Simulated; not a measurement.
In doubt: masses and optical values from hybrid runs of this build are listed as unsure (in some of the runs), which bears on the screening that GW takes from such a start.

The crystal is WS2 (2H monolayer).

The cell holds 3 atoms: 1 W and 2 S. Cell: a = 3.124 Å, b = 3.124 Å, c = 29.500 Å, α = 90.0°, β = 90.0°, γ = 120.0°. Vacuum lies along c.

```
W S
1.0
     3.12387    0.00000    0.00000
    -1.56194    2.70535    0.00000
     0.00000    0.00000   29.50000
W S
1 2
Direct
  0.33333 0.66667 0.50000
  0.66667 0.33333 0.55331
  0.66667 0.33333 0.44669
```

The structure was relaxed with PBEsol-D3(BJ). The runs that relaxed it are not among those shown. Spin-orbit coupling is left out unless a run names it. PAW set soft_1, made with PBE.

Gaps computed with an electronic-structure code without a self-energy: HSE06 2.56 eV.

What gap should G0W0 on HSE06 give (9×9×1 mesh, 224 empty bands, screening to 54 eV, default PAW files)?

About 3.15 eV: on its mesh the run moves the gap from 2.56 eV by +0.59 eV. Bands and cutoff are finite, so the gap is not at the basis limit. The miss can reach some tenths of an eV and take either sign; the mesh is an error of its own. The mesh in the plane is coarse for a sheet; gap and any exciton binding can still move on denser ones. The many-body steps are scalar-relativistic: spin-orbit coupling is not in them.

What the underlying runs cost (HSE06, WS2, 3 atoms, k-mesh 9×9×1, cutoff 420 eV), all on 1 × NVIDIA H100 80GB HBM3 (shared by up to 6 runs) with 3 threads of AMD EPYC 7R13 (Zen 3), shared host:

| run | empty bands | screening cutoff | frequencies | wall time |
| --- | --- | --- | --- | --- |
| SCF and bands | – | – | – | 26 s |
| G0W0 | 224 | 54 eV | contour deformation | 73 s |

[Paths, hosts, dates, memory and timing lines, banners, echoed tables and standing remarks are left out of the program output.]

[Logs are printed without paths, hosts, clocks, repeated set-up lines and the standing remarks that a program may print on its own settings, such as how far it seeks lower states.]

[Runs of the session that timed out or met a known fault of the program may be left out.]

[Cells called generated may have been cut or substituted from an entry of the Crystallography Open Database or the Materials Project.]

[Hosts, paths, dates, database ids (printed as entryN), source tags and the programs' standing remarks are cut or masked in the printed files.]
